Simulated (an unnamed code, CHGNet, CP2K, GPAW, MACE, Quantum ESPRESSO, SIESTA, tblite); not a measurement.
**Random packing of C68N32 (at. %) (79 atoms): one structure in several programs**

Aim: run random packing of C68N32 (at. %) (79 atoms) in several programs and set results side by side. A plane-wave run serves as the reference.

Method: Kohn-Sham DFT, PBE, SSSP efficiency 1.3.0 pseudopotentials, plane waves, in Quantum ESPRESSO 7.5.

## 1. The structure

The cell holds 79 atoms: 54 C and 25 N. Its edges and angles: a = 8.889 Å, b = 8.889 Å, c = 8.889 Å, α = 90.0°, β = 90.0°, γ = 90.0°. 79 atoms (54 C, 25 N) packed at random in a cube at 2.36 g/cm³ and pushed apart as soft spheres; a start for melting by ab initio MD, not an equilibrated structure. Then every atom was moved at random, 0.02 Å r.m.s. a Cartesian component.

## 2. Plane-wave reference

The input, pw.in:

```
&control
  calculation = 'scf'
  pseudo_dir = './pseudo'
  outdir = './tmp'
  disk_io = 'none'
  tprnfor = .true.
  tstress = .true.
/
&system
  ibrav = 0
  nat = 79
  ntyp = 2
  ecutwfc = 60
  ecutrho = 480
  nosym = .true.
  occupations = 'smearing'
  smearing = 'fd'
  degauss = 0.003675
/
&electrons
  conv_thr = 4.0e-07
  electron_maxstep = 100
  mixing_beta = 0.2
  mixing_mode = 'local-TF'
  diagonalization = 'david'
/
ATOMIC_SPECIES
C 12.011 C.upf
N 14.007 N.upf
CELL_PARAMETERS angstrom
8.88940 0.00000 0.00000
0.00000 8.88940 0.00000
0.00000 0.00000 8.88940
ATOMIC_POSITIONS crystal
C 0.72123 0.34128 0.08779
C 0.44391 0.75793 0.51234
C 0.52761 0.23174 0.46630
C 0.55701 0.51288 0.08372
C 0.33039 0.06713 0.28738
C 0.81274 0.10984 0.97678
C 0.68337 0.93093 0.69705
C 0.08994 0.77335 0.66374
C 0.13648 0.21605 0.92809
C 0.10986 0.29800 0.12476
C 0.56999 0.70672 0.64584
C 0.12241 0.58894 0.66372
[... 63 atom lines left out ...]
N 0.21231 0.46838 0.20912
N 0.72162 0.69445 0.40824
N 0.66812 0.36900 0.42412
N 0.05114 0.26052 0.63055
K_POINTS gamma
```

Command:

```
$ OMP_NUM_THREADS=1 mpirun -np 2 pw.x -in pw.in > output.txt
```

The log of the run:

```text
Program PWSCF
     gamma-point specific algorithms are used
     Parallelization info
     sticks:   dense  smooth     PW     G-vecs:    dense   smooth      PW
     Min        5386    2696    675               421078   148912   18595
     Max        5387    2697    678               421083   148915   18598
     Sum       10773    5393   1353               842161   297827   37193
     bravais-lattice index     =            0
     lattice parameter (alat)  =      16.7985  a.u.
     unit-cell volume          =    4740.3886 (a.u.)^3
     number of atoms/cell      =           79
     number of atomic types    =            2
     number of electrons       =       341.00
     number of Kohn-Sham states=          205
     kinetic-energy cutoff     =      60.0000  Ry
[... lines left out ...]
     total energy              =   -1479.92223525 Ry
[... lines left out ...]
     total energy              =   -1479.76053895 Ry
[... lines left out ...]
     total energy              =   -1479.84042583 Ry
[... lines left out ...]
     c_bands:  2 eigenvalues not converged
[... lines left out ...]
     c_bands:  1 eigenvalues not converged
[... lines left out ...]
     c_bands:  1 eigenvalues not converged
[... lines left out ...]
     total energy              =   -1479.86811182 Ry
[... lines left out ...]
     total energy              =   -1479.86811184 Ry
[... lines left out ...]
   -10.5112 -10.3716 -10.0337  -9.9013  -9.7135  -9.5403  -9.1774  -8.7455
    -8.6105  -8.3967  -8.3074  -8.1909  -8.0847  -7.7240  -7.6021  -7.4812
[...]
7.5881   7.6938   7.7983   7.8603   7.9319   7.9614   8.0495   8.1578
     8.1683   8.2206   8.2576   8.2932   8.3397   8.4854   8.5514   8.6117
     8.6275   8.7445   8.7733   8.8061   8.8713
     the Fermi energy is     6.8280 ev
!    total energy              =   -1479.86811195 Ry
     estimated scf accuracy    <       0.00000010 Ry
     smearing contrib. (-TS)   =      -0.02569714 Ry
     internal energy E=F+TS    =   -1479.84241482 Ry
     The total energy is F=E-TS. E is the sum of the following terms:
     one-electron contribution =     -48.26887359 Ry
     hartree contribution      =     215.40252573 Ry
     xc contribution           =    -360.12590178 Ry
     ewald contribution        =    -952.76545031 Ry
     one-center paw contrib.   =    -334.08471487 Ry
     convergence has been achieved in  18 iterations
     Forces acting on atoms (cartesian axes, Ry/au):
     atom    1 type  1   force =     0.03645043   -0.07781899    0.09891198
     atom    2 type  1   force =     0.05703466   -0.07899948    0.08703278
     atom    3 type  1   force =     0.20227186   -0.02131298    0.05740674
[...]
atom   78 type  2   force =    -0.07894752   -0.03647784   -0.01194005
     atom   79 type  2   force =    -0.00928974    0.11643626    0.05906384
     Total force =     1.169505     Total SCF correction =     0.000554
     Computing stress (Cartesian axis) and pressure
          total   stress  (Ry/bohr**3)                   (kbar)     P=     -241.37
  -0.00139465   0.00001584   0.00010379         -205.16        2.33       15.27
   0.00001584  -0.00200650   0.00007333            2.33     -295.17       10.79
   0.00010379   0.00007333  -0.00152133           15.27       10.79     -223.80
     Message from routine punch:
     Nothing written, as per user request (disk_io='none')
```

Wall time 2.8 min (2 MPI ranks of Arm Neoverse V2, shared host); peak memory 1.7 GiB.

Banners, paths, timers and routine set-up lines are dropped from the logs unmarked, and long logs keep their key lines alone; longer cuts are marked.

Numbers from this run:

| Property | Result |
| --- | --- |
| r.m.s. force component | 1.953 eV/Å |
| longest force | 5.878 eV/Å |
| pressure | -24.14 GPa |

## 3. Local order

Pair distribution functions g(r), in bins of 0.2 Å:

```csv
r (Å),total,C-C,C-N,N-N
1.60,0.52,0.48,0.53,0.64
1.80,1.84,1.91,2.03,0.79
2.00,1.60,1.25,2.01,1.48
2.20,1.17,0.98,1.20,1.86
2.40,0.81,0.99,0.66,0.60
2.60,0.79,0.65,0.79,1.45
2.80,0.97,0.94,0.94,1.27
3.00,0.91,1.05,0.78,0.80
3.20,1.08,1.27,1.00,0.61
3.40,1.01,0.97,1.04,1.09
3.60,0.98,0.90,1.02,1.17
3.80,1.04,0.97,1.19,0.82
4.00,1.04,1.00,1.07,1.17
4.20,0.95,0.99,1.01,0.56
```

## 4. The ladder

The programs:
- CHGNet: machine-learned potential, published weights.
- CP2K 2026.2: Gaussian basis with GTH pseudopotentials and a plane-wave density; labels give functional, basis (MOLOPT sets; SR short-range, UZH the newer set with its own potentials), grid cutoff/relative cutoff and solver (OT: orbital transformation; TRS4, TC2, SIGN: linear-scaling purification with its sparsity filter), or its built-in tight binding.
- GPAW 26.7.0: PAW with atomic orbitals (LCAO), plane waves or a real-space grid of spacing h.
- MACE: machine-learned potential, published weights.
- Quantum ESPRESSO 7.5: plane waves; labels (QE) give functional, pseudopotential set and cutoffs of waves/density.
- SIESTA 5.4.2: numerical atomic orbitals, whose automatically made sets are far from complete, with PseudoDojo norm-conserving potentials that we converted to its format (checked against plane waves on the same files for H, C, O, Si, Ge and Ca alone); labels give functional, basis size, energy shift and mesh cutoff.
- tblite 0.8.0: extended tight binding, driven from Python.

All use the same cell and atoms; the electronic-structure runs use the same k-mesh, and an electronic temperature of 580 K (0.05 eV) where levels are smeared.

Differences are against the plane-wave reference, forces as r.m.s. over components; share is that over the reference's r.m.s. force, slope the least-squares factor from reference forces to these. Total energies of different programs have different zeros and aren't compared.

| run | Δ force, r.m.s. (meV/Å) | share (%) | slope | Δ pressure (GPa) | cores | CPU time | memory (GiB) |
| --- | --- | --- | --- | --- | --- | --- | --- |
| reference | - | - | - | - | 2 | 5.6 min | 1.7 |
| CHGNet 0.3.0 potential | 812 | 41.6 | 0.969 | -6.66 | - | - | - |
| CHGNet r2SCAN potential | 963 | 49.3 | 0.887 | -0.116 | - | - | - |
| CP2K PBE+rVV10L, DZVP-MOLOPT-SR, 600/50 Ry, diagonalisation | 96.7 | 4.95 | 1.019 | -1.99 | - | - | - |
| CP2K PBE, DZVP-MOLOPT-SR, 210/50 Ry, diagonalisation (coarse) | 108 | 5.51 | 1.032 | -0.676 | - | - | - |
| CP2K PBE, DZVP-MOLOPT-SR, 600/50 Ry, diagonalisation | 101 | 5.19 | 1.032 | -0.695 | - | - | - |
| CP2K PBE, DZVP-MOLOPT-SR, 600/70 Ry, diagonalisation | 101 | 5.19 | 1.032 | -0.695 | - | - | - |
| CP2K PBE, SZV-MOLOPT-SR, 600/50 Ry, diagonalisation (coarse) | 926 | 47.4 | 1.119 | 8.86 | - | - | - |
| CP2K PBE, TZVP-UZH, 600/50 Ry, diagonalisation | 88.8 | 4.55 | 0.988 | 2.48 | - | - | - |
| GPAW LDA, LCAO dzp, h 0.18 Å | 61.7 | 3.16 | 1.001 | - | - | - | - |
| GPAW PBE, LCAO dzp, h 0.18 Å | 78.3 | 4.01 | 0.981 | - | - | - | - |
| GPAW PBE, LCAO dzp, h 0.18 Å, other mixer settings | 78.6 | 4.02 | 0.981 | - | - | - | - |
| GPAW PBE, LCAO szp(dzp), h 0.18 Å (coarse) | 525 | 26.9 | 0.816 | - | - | - | - |
| MACE MP-0b2 small potential | 974 | 49.9 | 1.033 | -4.92 | - | - | - |
| QE PBE+D3(BJ), sssp-1.3.0-efficiency, 60/480 Ry | 103 | 5.28 | 0.978 | -0.183 | 2 | 4.9 min | 1.8 |
| QE PBE, gbrv-1.5, 40/200 Ry | 7.70 | 0.394 | 1.000 | 0.0834 | 2 | 96 s | 0.58 |
| SIESTA PBE, DZ, shift 0.01 Ry, mesh 500 Ry (coarse) | 608 | 31.2 | 0.855 | 10.2 | - | - | - |
| SIESTA PBE, DZP, shift 0.01 Ry, mesh 500 Ry | 105 | 5.38 | 0.983 | 1.89 | - | - | - |
| SIESTA PBE, SZ, shift 0.01 Ry, mesh 500 Ry (coarse) | 1405 | 71.9 | 0.572 | 23.3 | - | - | - |
| SIESTA RPBE, PBE potentials, DZP, shift 0.01 Ry, mesh 500 Ry | 89.7 | 4.59 | 0.998 | 4.34 | - | - | - |
| tblite GFN1-xTB | 939 | 48.1 | 1.337 | -30.0 | - | - | - |
| tblite IPEA1-xTB | 2057 | 105 | 1.798 | -72.6 | - | - | - |

Rows marked coarse were listed beforehand as settings not expected to be converged; some can still land near the reference.

CPU time is summed over cores on a shared host, where runs went side by side, so it is rough. Memory under MPI is the largest rank's times the ranks.

Runs without a result: CP2K GFN1-xTB, diagonalisation (not converged, the SCF not settling); CP2K SCC-DFTB, diagonalisation (not converged).

Mean charges by element (e), by run and scheme:

| run | scheme | C | N |
| --- | --- | --- | --- |
| CP2K PBE+rVV10L, DZVP-MOLOPT-SR, 600/50 Ry, diagonalisation | Mulliken | +0.05 | -0.12 |
| CP2K PBE, DZVP-MOLOPT-SR, 600/50 Ry, diagonalisation | Mulliken | +0.05 | -0.12 |
| CP2K PBE, DZVP-MOLOPT-SR, 600/70 Ry, diagonalisation | Mulliken | +0.05 | -0.12 |
| CP2K PBE, TZVP-UZH, 600/50 Ry, diagonalisation | Mulliken | +0.13 | -0.28 |
| SIESTA PBE, DZP, shift 0.01 Ry, mesh 500 Ry | Hirshfeld | +0.01 | -0.03 |
| SIESTA RPBE, PBE potentials, DZP, shift 0.01 Ry, mesh 500 Ry | Hirshfeld | +0.01 | -0.03 |
| tblite GFN1-xTB | Mulliken | +0.09 | -0.20 |
| tblite IPEA1-xTB | Mulliken | +0.08 | -0.16 |

Within one program, basis, potentials and functional, energies share a zero. Each run against its twin at the usual cutoff or grid and solver:

```
                                                 run                                        twin  Δ energy (meV/atom)  Δ force, r.m.s. (meV/Å)
CP2K PBE, DZVP-MOLOPT-SR, 210/50 Ry, diagonalisation  DZVP-MOLOPT-SR, 600/50 Ry, diagonalisation               -0.345                     32.4
CP2K PBE, DZVP-MOLOPT-SR, 600/70 Ry, diagonalisation  DZVP-MOLOPT-SR, 600/50 Ry, diagonalisation               0.0029                    0.038
  GPAW PBE, LCAO dzp, h 0.18 Å, other mixer settings                          LCAO dzp, h 0.18 Å               1.0e-4                     6.49
```

## 5. Summary of results

```yaml
reference_r_m_s_force_component: 1.95 eV/Å
nearest_in_forces: QE PBE, gbrv-1.5, 40/200 Ry, 0.39 %
farthest_in_forces: tblite IPEA1-xTB, 105 %
```

What this shows: PBE on plane waves or a grid with other potentials, cutoffs or grids, coarse settings apart, differs from the reference by 0.39 % (QE PBE, gbrv-1.5, 40/200 Ry) of the r.m.s. force; this holds the reference's own error, so differences of a few per cent don't tell which side is nearer the exact PBE result. The PBE runs in local orbitals, coarse settings apart, differ by 4.0 % (GPAW PBE, LCAO dzp, h 0.18 Å) to 5.4 % (SIESTA PBE, DZP, shift 0.01 Ry, mesh 500 Ry); basis, grid and potentials can all enter. Tight binding differs by 48 % (tblite GFN1-xTB) to 105 % (tblite IPEA1-xTB); it is another model, with fitted parameters of its own, and the xTB methods hold dispersion. Machine-learned potentials differ by 42 % (CHGNet 0.3.0 potential) to 50 % (MACE MP-0b2 small potential); they were trained on other programs' data, some at another functional. The reference samples few k-points for this cell, and its sampling error, which other DFT runs on the same mesh share, can be part of so large a difference. In the reference's own program, potentials and cutoffs, a change of model alone moves forces by 5.3 % (QE PBE+D3(BJ), sssp-1.3.0-efficiency, 60/480 Ry). Other rows with another functional or a dispersion term differ by 3.2 % (GPAW LDA, LCAO dzp, h 0.18 Å) to 4.9 % (CP2K PBE+rVV10L, DZVP-MOLOPT-SR, 600/50 Ry, diagonalisation), which mixes the change of model with differences of basis and potentials, some of them made for another functional. IPEA1-xTB was fitted to ionisation energies and electron affinities, not to forces or charges. Runs with settings chosen to be coarse differ by 5.5 % (CP2K PBE, DZVP-MOLOPT-SR, 210/50 Ry, diagonalisation) to 72 % (SIESTA PBE, SZ, shift 0.01 Ry, mesh 500 Ry), their programs' other errors included. Of the electronic-structure runs, QE PBE, gbrv-1.5, 40/200 Ry comes nearest, at 0.39 % in 96 s against 5.6 min. GPAW PBE, LCAO szp(dzp), h 0.18 Å softens the forces by a factor of 0.82 while following their directions (correlation 0.973); the slopes of the 4 GPAW runs lie between 0.82 and 1.00. In pressure, SIESTA PBE, SZ, shift 0.01 Ry, mesh 500 Ry misses by +23.3 GPa, at the same functional. Charges hang on model, scheme and program or settings: among these rows the mean for N runs from -0.28 to -0.03 e. In the reference: levels near the Fermi energy are neither full nor empty under the smearing, so no gap is quoted. Periodic xTB results under one method name differ between programs and library versions. The reference's pressure holds the uncorrected Pulay stress of its 60 Ry basis, so small pressure differences, and their order, may be the reference's own error. The electron count is odd in these runs, and they have no spin polarisation, so the unpaired electron is spread evenly over both spins. Machine-learned potentials mimic data converged in k, so the reference's own k-point error enters their differences. The reference's stress is far from hydrostatic: its diagonal is -20.5, -29.5, -22.4 GPa, compression counted positive. The reference's pressure of -24 GPa says that the cell would shrink at this level of theory. The electronic-structure runs sample only Γ, in a cell whose shortest periodic width is 9 Å, which is coarse for a cell with partly filled levels.

[Also dropped from logs without a mark: logging warnings of Python, and SIESTA's first energy breakdown and zero terms.]

[Logs are printed without paths, hosts, clocks, repeated set-up lines and the standing remarks that a program may print on its own settings, such as how far it seeks lower states.]

[Hosts, paths, dates, database ids (printed as entryN), source tags and the programs' standing remarks are cut or masked in the printed files.]
